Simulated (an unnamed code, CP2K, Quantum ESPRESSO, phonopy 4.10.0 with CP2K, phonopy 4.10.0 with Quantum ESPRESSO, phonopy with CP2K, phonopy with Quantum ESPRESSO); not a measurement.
## NiO2 (P-3m1): converging finite-displacement phonons

Wanted: convergence of finite-displacement phonons of NiO2 (P-3m1).

Method: DFT LDA, scalar-relativistic, plane waves, JTH PAW pseudopotentials (first level), in Quantum ESPRESSO 7.5.

## (1) Starting point

The cell holds 3 atoms: 1 Ni and 2 O. Cell: a = 2.970 Å, b = 2.970 Å, c = 20.000 Å, α = 90.0°, β = 90.0°, γ = 120.0°. Vacuum lies along c.

## (2) A first look

A cheap run with smearing and empty bands tells whether the crystal has a gap, which sets the smearing width and the k meshes later on.

This step: DFT LDA, scalar-relativistic, plane waves, PAW; PAW set soft_1 (unnamed code).

input.yaml

```yaml
crystal:
  lattice:
    - [2.97, 0.0, 0.0]
    - [-1.485, 2.5721, 0.0]
    - [0.0, 0.0, 20.0]
  atoms:
    - { symbol: Ni, position: [0.0, 0.0, 0.5] }
    - { symbol: O, position: [0.333333, 0.666667, 0.55635] }
    - { symbol: O, position: [0.666667, 0.333333, 0.44365] }
kpoints:
  mp_grid: { grid: [9, 9, 1] }
hamiltonian:
  xc: lda
  pseudopotentials: { kind: paw, paw: { folder: soft_1 }, xc_functional: pbe }
scf:
  occupations: { method: gaussian, width: 0.1 }
output:
  forces: true
  stress: true
  eigenvalues: true
```

On the command line:

```
> dft run input.yaml --threads 4 --pin off --max-ram 9216MiB --backend cpu --events-out ev --progress --plain --runs-dir out
```

Numbers of over 12 decimals in the logs are rounded to 6 here.

The program printed:

```text
Warning: the atoms were moved onto the symmetric positions of the space group found under crystal.symmetry.tolerance 1.0e-5 (fractional; no operation is sought that the atoms, as they stand in a round, miss by more than twice it, and no atom is moved by as much as it), and the run uses the moved positions. Before a round's move an operation carried an atom to 2.97e-6 Å from where it should land, the largest such dist [...]
Engine: dft, x86_64-unknown-linux-gnu
Pseudopotentials: kind: paw
Pseudopotential: Ni, paw, valence charge 18, recommended cutoff 420 eV (normal), soft_1/Ni.paw
Pseudopotential: O, paw, valence charge 6, recommended cutoff 420 eV (normal), soft_1/O.paw
Functional definition: SPW92
  exchange = slater_x
  correlation = pw_c
Crystal: 3 atoms, lattice volume = 152.783 Å³
Basis set: ecut = 420 eV, 2923 PW (Γ)
Bands: 19, of which v1, the nominal top of the filled ones, is band 15 counted from 1 (14 counted from 0)
[...]
E_core_change = 0.627964  (= ΣΔE_core)
  E_smearing   = -0.000000  (= −TS)
  E_closure    = -0.000000  (closes the sum)
  Σ components = -6879.281848   (vs F -6879.281848, Δ=0.00e0)
--- Forces (eV/Å), atoms counted from 1 ---
  atom   1  Ni     0.00000000     0.00000000     0.00000000
  atom   2  O      0.00000000     0.00000000    -3.76185706
  atom   3  O      0.00000000    -0.00000000     3.76185706
  max |Σ_I F_I| component: 2.31e-18 eV/Å
--- Stress (GPa, compression-positive) ---
       -9.064801       0.000000       0.000000
        0.000000      -9.064801       0.000000
        0.000000       0.000000      -8.895280
  P = ⅓ Tr σ = -9.0083 GPa (-90.083 kbar)
--- Band table (eV; the first three rows and the last of 12) ---
  k-point 0: bands = [... 11 lower, -6.5354, -6.1337, -6.1337, -5.9523, -4.0412, -4.0412, 0.6279, 2.6573]
  k-point 1: bands = [... 11 lower, -6.4701, -6.3742, -6.0021, -5.7381, -4.3400, -4.0988, 1.1086, 2.9679]
  k-point 2: bands = [... 11 lower, -6.6093, -6.2878, -5.9343, -5.7421, -4.7625, -4.1827, 2.2341, 3.7833]
  k-point 11: bands = [... 11 lower, -7.7085, -6.6272, -6.0233, -6.0233, -4.5252, -4.5252, 5.7177, 7.0651]
[key lines of the parts left out:]
SCF converged after 11 iterations
Free energy (F): -6879.281848 eV
Fermi energy:    -5.238664 eV
```

Elapsed: 2.1 s, on 4 threads of Intel Xeon at 2.50GHz (Skylake/Cascade Lake), shared host; peak memory 0.4 GiB; 5.8 s of CPU time.

Worked out from the results:

```yaml
gap_on_the_k_mesh: 0.9542 eV
area_per_atom: 2.546 Å²
```

A gap of 0.95 eV opens on this mesh, so the crystal is taken as an insulator.

## (3) The level's own cell, Quantum ESPRESSO LDA

A level has its own equilibrium cell, which is sought here; levels that aren't relaxed below take the first one's cell. Plane waves with JTH PAW potentials: the basis doesn't move with the atoms and converges with the cutoff.

This step: DFT LDA, scalar-relativistic, plane waves, JTH PAW pseudopotentials (Quantum ESPRESSO 7.5).

relax.py

```python
import os
import numpy as np
from ase.io import read, write
from ase.calculators.espresso import Espresso, EspressoProfile
from ase.constraints import FixSymmetry
from ase.optimize import BFGS
from ase.filters import FrechetCellFilter

def calculator(label):
    return Espresso(profile=EspressoProfile(command='mpirun -n 4 pw.x -nk 4', pseudo_dir=os.path.abspath('pseudo')), directory=label,
                    pseudopotentials={'Ni': 'Ni.upf', 'O': 'O.upf'}, kpts=(9, 9, 1),
                    input_data=dict(ecutwfc=68.0, ecutrho=340.0, occupations='smearing', smearing='gaussian', degauss=0.002, conv_thr=1e-10,
                                    mixing_beta=0.7, electron_maxstep=200, tprnfor=True, tstress=True, disk_io='none'))

atoms = read('POSCAR')
atoms.set_constraint(FixSymmetry(atoms, symprec=1e-3))
atoms.calc = calculator('relax')
opt = BFGS(FrechetCellFilter(atoms, mask=[1, 1, 0, 0, 0, 1]), trajectory='relax.traj')
if not opt.run(fmax=0.002, steps=80):
    raise RuntimeError('relaxation not converged')
print('cell', atoms.cell.cellpar().round(4), 'volume per atom', round(atoms.get_volume() / len(atoms), 4))
```

POSCAR

```
Ni O 
 1.0000000000000000
     2.9700000000000002    0.0000000000000000    0.0000000000000000
    -1.4850000000000001    2.5720999999999998    0.0000000000000000
     0.0000000000000000    0.0000000000000000   20.0000000000000000
 Ni  O  
   1   2
Direct
  0.0000000000000000  0.0000000000000000  0.5000000000000000
  0.3333330000000000  0.6666670000000000  0.5563500000000000
  0.6666670000000000  0.3333330000000000  0.4436500000000000
```

On the command line:

```
> python relax.py
```

The program printed:

```text
[banners, grids, parts of the stress and lines that vanish by symmetry left out]
[clock times left out]
Step          Energy          fmax
BFGS:    0    -6876.795888        3.730743
BFGS:    1    -6877.398727        3.171165
BFGS:    2    -6878.390303        0.992030
BFGS:    3    -6878.429391        0.494692
[...]
BFGS:    8    -6878.430585        0.015699
BFGS:    9    -6878.430987        0.001555
cell [  2.7424   2.7424  20.      90.      90.     120.    ] volume per atom 43.4201
```

Step by step:

```tsv
step	energy less that of the first step (eV)	largest force (eV/Å)	volume (Å³)
1	0.0000	3.7307	152.78
2	-0.6028	3.1712	148.39
3	-1.5944	0.9920	132.46
4	-1.6335	0.0756	134.80
5	-1.6367	0.1674	133.78
6	-1.6370	0.2506	132.83
7	-1.6360	0.2366	131.11
8	-1.6345	0.1005	130.23
9	-1.6347	0.0146	130.19
10	-1.6351	0.0003	130.26
```

```tsv
cell as run	before	after	change
a (Å)	2.970	2.742	-7.7 %
b (Å)	2.970	2.742	-7.7 %
```

The atoms that moved most (Å, along periodic axes as changes of fractional coordinates times the final cell, across vacuum about the mean position):

```tsv
atom	dx	dy	dz	length
O2	0.000	0.000	-0.195	0.195
O3	0.000	0.000	0.195	0.195
```

Final coordinates:

```
CELL_PARAMETERS angstrom
2.74237 0.00000 0.00000
-1.37118 2.37496 0.00000
0.00000 0.00000 20.00000
ATOMIC_POSITIONS crystal
Ni 0.00000 0.00000 0.50000
O 0.33333 0.66667 0.54660
O 0.66667 0.33333 0.45340
```

Numbers from this step:

```
area per atom : 2.171 Å²
```

The cutoff is raised for this step, since the stress converges more slowly than the forces and a low one would shrink the cell.

## (4) Forces on displaced atoms, Quantum ESPRESSO LDA (own cell)

At the zone centre all cells move alike, so single atoms of the unit cell are moved, by 0.02 Å along the few directions that symmetry leaves unlike. A plane-wave run of another program serves as the yardstick of the series.

forces.py

```python
import os
import numpy as np
from ase.io import read, write
from ase.calculators.espresso import Espresso, EspressoProfile
from glob import glob

def calculator(label):
    return Espresso(profile=EspressoProfile(command='mpirun -n 4 pw.x -nk 4', pseudo_dir=os.path.abspath('pseudo')), directory=label,
                    pseudopotentials={'Ni': 'Ni.upf', 'O': 'O.upf'}, kpts=(9, 9, 1),
                    input_data=dict(ecutwfc=50.0, ecutrho=250.0, occupations='smearing', smearing='gaussian', degauss=0.002, conv_thr=1e-10,
                                    mixing_beta=0.7, electron_maxstep=200, tprnfor=True, tstress=False, disk_io='none'))

forces = []
for name in sorted(glob('POSCAR-*')):
    atoms = read(name, format='vasp')
    atoms.calc = calculator(name.replace('POSCAR', 'disp'))
    forces.append(atoms.get_forces())
    print(name, 'energy', round(atoms.get_potential_energy(), 6), 'eV  largest force', round(float(abs(forces[-1]).max()), 5), 'eV/A', flush=True)
np.save('forces.npy', np.array(forces))
```

POSCAR

```
Ni O 
 1.0000000000000000
     2.7423682417247557    0.0000000000000000    0.0000000000000000
    -1.3711841208623778    2.3749605638653026    0.0000000000000000
     0.0000000000000000    0.0000000000000000   20.0000000000000000
 Ni  O  
   1   2
Direct
  0.0000000000000000  0.0000000000000000  0.5000000000000000
  0.3333333333333333  0.6666666666666666  0.5466030000000001
  0.6666666666666666  0.3333333333333333  0.4533970000000000
```

displace.py

```python
import phonopy
from phonopy.interface.calculator import read_crystal_structure, write_supercells_with_displacements

cell, info = read_crystal_structure('POSCAR', interface_mode='vasp')
ph = phonopy.Phonopy(cell, supercell_matrix=[1, 1, 1], primitive_matrix='P')
ph.generate_displacements(distance=0.02, is_diagonal=False)
write_supercells_with_displacements('vasp', ph.supercell, ph.supercells_with_displacements)
ph.save('phonopy_disp.yaml')
print(len(ph.supercells_with_displacements), 'displaced supercells of', len(ph.supercell), 'atoms')
```

On the command line:

```
> python displace.py
> python forces.py
```

The program printed:

```text
POSCAR-001 energy -6878.014046 eV  largest force 0.58223 eV/A
POSCAR-002 energy -6878.012824 eV  largest force 0.70447 eV/A
POSCAR-003 energy -6878.016816 eV  largest force 0.30544 eV/A
POSCAR-004 energy -6878.016401 eV  largest force 0.36051 eV/A
POSCAR-005 energy -6878.015692 eV  largest force 0.40412 eV/A
```

Hardware: 4 MPI ranks.

The largest force components lie between 0.31 and 0.70 eV/Å. The forces are taken at 50 Ry, well under the cutoff of the relaxation, so they carry a larger basis error.

## (5) Force constants by phonopy, Quantum ESPRESSO LDA (own cell)

Forces over shifts give the constants, symmetry fills in the rest, and the drift of the forces is removed so that the acoustic modes vanish at Γ.

phonons.py

```python
import numpy as np
import phonopy

ph = phonopy.load('phonopy_disp.yaml', produce_fc=False, is_nac=False)
f = np.load('forces.npy')
ph.forces = f - f.mean(axis=1, keepdims=True)
ph.produce_force_constants()
ph.symmetrize_force_constants()
ph.run_qpoints([[0, 0, 0]])
print('THz', np.round(ph.qpoints.frequencies[0], 3))
ph.set_irreps([0, 0, 0], degeneracy_tolerance=0.05)
ph.show_irreps()
```

On the command line:

```
> python phonons.py
```

The program printed:

```text
THz [-0.     0.     0.    15.628 15.628 17.75  18.536 18.536 20.388]

-------------------------------
  Irreducible representations
-------------------------------
q-point: [0. 0. 0.]
Point group: -3m
Point group at q-point: -3m

Original rotation matrices:

     1         2         3         4         5         6
 --------  --------  --------  --------  --------  --------
  1  0  0  -1  0  0   0 -1  0   0  1  0  -1  1  0   1 -1  0
  0  1  0   0 -1  0   1 -1  0  -1  1  0  -1  0  0   1  0  0
  0  0  1   0  0 -1   0  0  1   0  0 -1   0  0  1   0  0 -1

     7         8         9        10        11        12
 --------  --------  --------  --------  --------  --------
  0  1  0   0 -1  0   1 -1  0  -1  1  0  -1  0  0   1  0  0
  1  0  0  -1  0  0   0 -1  0   0  1  0  -1  1  0   1 -1  0
  0  0 -1   0  0  1   0  0 -1   0  0  1   0  0 -1   0  0  1

Transformation matrix:

 1.000  0.000  0.000
 0.000  1.000  0.000
 0.000  0.000  1.000

Rotation matrices after transformation matrix:

     E         i        C3        S6        C3        S6
 --------  --------  --------  --------  --------  --------
  1  0  0  -1  0  0   0 -1  0   0  1  0  -1  1  0   1 -1  0
  0  1  0   0 -1  0   1 -1  0  -1  1  0  -1  0  0   1  0  0
  0  0  1   0  0 -1   0  0  1   0  0 -1   0  0  1   0  0 -1

    C2'       sgd       C2'       sgd       C2'       sgd
 --------  --------  --------  --------  --------  --------
  0  1  0   0 -1  0   1 -1  0  -1  1  0  -1  0  0   1  0  0
  1  0  0  -1  0  0   0 -1  0   0  1  0  -1  1  0   1 -1  0
  0  0 -1   0  0  1   0  0 -1   0  0  1   0  0 -1   0  0  1

Character table:

  1 (  -0.000): Not found. Try adjusting tolerance value in IRREPS.
    ( 3,   0.0) ( 3, 180.0) ( 0,   0.0) ( 0,   0.0) ( 0,   0.0) ( 0,   0.0)
    ( 1, 180.0) ( 1,   0.0) ( 1, 180.0) ( 1,   0.0) ( 1, 180.0) ( 1,   0.0)

  4 (  15.628): Eg
    ( 2,   0.0) ( 2,   0.0) ( 1, 180.0) ( 1, 180.0) ( 1, 180.0) ( 1, 180.0)
    ( 0,   0.0) ( 0,   0.0) ( 0,   0.0) ( 0,   0.0) ( 0,   0.0) ( 0,   0.0)

  6 (  17.750): A1g
    ( 1,   0.0) ( 1,   0.0) ( 1,   0.0) ( 1,   0.0) ( 1,   0.0) ( 1,   0.0)
    ( 1,   0.0) ( 1,   0.0) ( 1,   0.0) ( 1,   0.0) ( 1,   0.0) ( 1,   0.0)

  7 (  18.536): Eu
    ( 2,   0.0) ( 2, 180.0) ( 1, 180.0) ( 1,   0.0) ( 1, 180.0) ( 1,   0.0)
    ( 0,   0.0) ( 0,   0.0) ( 0,   0.0) ( 0,   0.0) ( 0,   0.0) ( 0,   0.0)

  9 (  20.388): A2u
    ( 1,   0.0) ( 1, 180.0) ( 1,   0.0) ( 1, 180.0) ( 1,   0.0) ( 1, 180.0)
    ( 1, 180.0) ( 1,   0.0) ( 1, 180.0) ( 1,   0.0) ( 1, 180.0) ( 1,   0.0)
```

Numbers from this step:

| Property | Result |
| --- | --- |
| highest optical zone-centre mode (no LO-TO term) | 680.1 cm⁻¹ |
| lowest optical zone-centre mode | 521.3 cm⁻¹ |

No LO-TO term; unit eigenvectors of the mass-weighted matrix. The modes at Γ (shares of kinetic energy by element, %):

```tsv
mode	frequency (cm⁻¹)	Ni %	O %
1	0.0	65	35
2	0.0	65	35
3	0.0	65	35
4	521.3	0	100
5	521.3	0	100
6	592.1	0	100
7	618.3	35	65
8	618.3	35	65
9	680.1	35	65
```

Displacements in mode 4 (521.3 cm⁻¹), the largest set to 1:
```
Ni1  0.00  0.00  0.00
O2  -1.00  0.00  0.00
O3   1.00  0.00  0.00
```

Displacements in mode 9 (680.1 cm⁻¹), the largest set to 1:
```
Ni1  0.00  0.00  0.55
O2   0.00  0.00 -1.00
O3   0.00  0.00 -1.00
```

The lowest optical mode at Γ lies at 521 cm⁻¹.

## (6) Displaced cells, shift 0.02 Å

A small shift can drown in the noise of the forces and a large one picks up anharmonic terms, so the shift is scanned. Gaussian orbitals (DZVP-MOLOPT-SR-GTH) carry the states and a plane-wave grid the density; both limit the forces.

This step: DFT LDA, Gaussian and plane waves, DZVP-MOLOPT-SR-GTH basis, GTH pseudopotentials (CP2K 2026.2).

forces.py

```python
import os
import numpy as np
from ase.io import read, write
from ase.units import Rydberg
from ase.calculators.cp2k import CP2K
from glob import glob

INP = '''&FORCE_EVAL
 &DFT
  &XC
   &XC_FUNCTIONAL PADE
   &END
  &END
  &MGRID
   REL_CUTOFF 60
  &END
  &QS
   EPS_DEFAULT 1E-12
  &END
  &KPOINTS
   SCHEME MONKHORST-PACK 9 9 1
   GAMMA_CENTERED T
  &END
  &SCF
   EPS_SCF 2E-8
   SCF_GUESS ATOMIC
   ADDED_MOS 8
   &DIAGONALIZATION
   &END
   &MIXING
    METHOD BROYDEN_MIXING
    ALPHA 0.2
    NBUFFER 10
   &END
   &SMEAR
    METHOD FERMI_DIRAC
    ELECTRONIC_TEMPERATURE 300
   &END
  &END
 &END
&END'''

def calculator(label):
    return CP2K(command='mpirun -n 4 cp2k.psmp -s', label=label, xc=None, basis_set='DZVP-MOLOPT-SR-GTH', basis_set_file='BASIS_MOLOPT',
                potential_file='GTH_POTENTIALS', pseudo_potential='GTH-PADE', cutoff=1200 * Rydberg, max_scf=200,
                stress_tensor=False, print_level='MEDIUM', inp=INP)

forces = []
for name in sorted(glob('POSCAR-*')):
    atoms = read(name, format='vasp')
    atoms.calc = calculator(name.replace('POSCAR', 'disp'))
    forces.append(atoms.get_forces())
    print(name, 'energy', round(atoms.get_potential_energy(), 6), 'eV  largest force', round(float(abs(forces[-1]).max()), 5), 'eV/A', flush=True)
    atoms.calc.close()
np.save('forces.npy', np.array(forces))
```

POSCAR is that of step 4.

displace.py is that of step 4.

On the command line:

```
> python displace.py
> python forces.py
```

The program printed:

```text
POSCAR-001 energy -5475.190602 eV  largest force 0.56936 eV/A
POSCAR-002 energy -5475.189186 eV  largest force 0.71069 eV/A
POSCAR-003 energy -5475.19327 eV  largest force 0.30142 eV/A
POSCAR-004 energy -5475.194242 eV  largest force 0.34941 eV/A
POSCAR-005 energy -5475.19057 eV  largest force 0.48607 eV/A
```

The largest force components lie between 0.30 and 0.71 eV/Å.

## (7) From forces to phonons, shift 0.02 Å

phonons.py is that of step 5.

On the command line:

```
> python phonons.py
```

The program printed:

```text
THz [-0.     0.     0.    15.576 15.576 17.896 18.33  18.33  20.478]

-------------------------------
  Irreducible representations
-------------------------------
q-point: [0. 0. 0.]
Point group: -3m
Point group at q-point: -3m

Original rotation matrices:

     1         2         3         4         5         6
 --------  --------  --------  --------  --------  --------
  1  0  0  -1  0  0   0 -1  0   0  1  0  -1  1  0   1 -1  0
  0  1  0   0 -1  0   1 -1  0  -1  1  0  -1  0  0   1  0  0
  0  0  1   0  0 -1   0  0  1   0  0 -1   0  0  1   0  0 -1

     7         8         9        10        11        12
 --------  --------  --------  --------  --------  --------
[...]
Transformation matrix:

 1.000  0.000  0.000
 0.000  1.000  0.000
 0.000  0.000  1.000

Rotation matrices after transformation matrix:

     E         i        C3        S6        C3        S6
 --------  --------  --------  --------  --------  --------
[...]
C2'       sgd       C2'       sgd       C2'       sgd
 --------  --------  --------  --------  --------  --------
[...]
1  0  0  -1  0  0   0 -1  0   0  1  0  -1  1  0   1 -1  0
  0  0 -1   0  0  1   0  0 -1   0  0  1   0  0 -1   0  0  1

Character table:

  1 (  -0.000): Not found. Try adjusting tolerance value in IRREPS.
    ( 3,   0.0) ( 3, 180.0) ( 0,   0.0) ( 0,   0.0) ( 0,   0.0) ( 0,   0.0)
    ( 1, 180.0) ( 1,   0.0) ( 1, 180.0) ( 1,   0.0) ( 1, 180.0) ( 1,   0.0)

  4 (  15.576): Eg
    ( 2,   0.0) ( 2,   0.0) ( 1, 180.0) ( 1, 180.0) ( 1, 180.0) ( 1, 180.0)
[...]
6 (  17.896): A1g
[...]
7 (  18.330): Eu
[...]
9 (  20.478): A2u
    ( 1,   0.0) ( 1, 180.0) ( 1,   0.0) ( 1, 180.0) ( 1,   0.0) ( 1, 180.0)
    ( 1, 180.0) ( 1,   0.0) ( 1, 180.0) ( 1,   0.0) ( 1, 180.0) ( 1,   0.0)
```

The highest optical mode goes from 680 cm⁻¹ in the first run to 683 cm⁻¹ in the same cell.

## (8) The two compared: Quantum ESPRESSO LDA JTH PAW 50 (own cell) and CP2K LDA DZVP-MOLOPT-SR-GTH 1200, shift 0.02 A

Modes are matched by rank at each shared wavevector, so modes of unlike symmetry can be paired where their order differs.

Numbers from this step:

| Quantity | Value |
| --- | --- |
| root-mean-square difference | 4.71 cm⁻¹ |
| largest difference | 6.88 cm⁻¹ |

Mode numbers are those of the first run; the acoustic modes at Γ are left out. Frequencies side by side, by row:

```tsv
q (reciprocal lattice)	mode	Quantum ESPRESSO LDA JTH PAW 50 (own cell) (cm⁻¹)	CP2K LDA DZVP-MOLOPT-SR-GTH 1200, shift 0.02 A (cm⁻¹)
0 0 0	4	521.3	519.6
0 0 0	5	521.3	519.6
0 0 0	6	592.1	597
0 0 0	7	618.3	611.4
0 0 0	8	618.3	611.4
0 0 0	9	680.1	683.1
```

The largest difference on the solved modes is 6.9 cm⁻¹, 1.0 % of the first level's highest frequency, between 618 and 611 cm⁻¹ as paired by rank.

## (9) Forces on displaced atoms, shift 0.001 Å

forces.py is that of step 6.

POSCAR is that of step 6.

displace.py, as its differences from that of step 6:

```diff
@@ -5,3 +5,3 @@
 ph = phonopy.Phonopy(cell, supercell_matrix=[1, 1, 1], primitive_matrix='P')
-ph.generate_displacements(distance=0.02, is_diagonal=False)
+ph.generate_displacements(distance=0.001, is_diagonal=False)
 write_supercells_with_displacements('vasp', ph.supercell, ph.supercells_with_displacements)
```

On the command line:

```
> python displace.py
> python forces.py
```

The program printed:

```text
POSCAR-001 energy -5475.196292 eV  largest force 0.08712 eV/A
POSCAR-002 energy -5475.196288 eV  largest force 0.10488 eV/A
POSCAR-003 energy -5475.196299 eV  largest force 0.08714 eV/A
POSCAR-004 energy -5475.196384 eV  largest force 0.08552 eV/A
POSCAR-005 energy -5475.196209 eV  largest force 0.10673 eV/A
```

The largest force components lie between 0.086 and 0.11 eV/Å.

[end of part 1 of 3]

[Host names and launcher messages were left out of these logs when they were recorded.]

[Logs are printed without paths, hosts, clocks, repeated set-up lines and the standing remarks that a program may print on its own settings, such as how far it seeks lower states.]

[Hosts, paths, dates, database ids (printed as entryN), source tags and the programs' standing remarks are cut or masked in the printed files.]
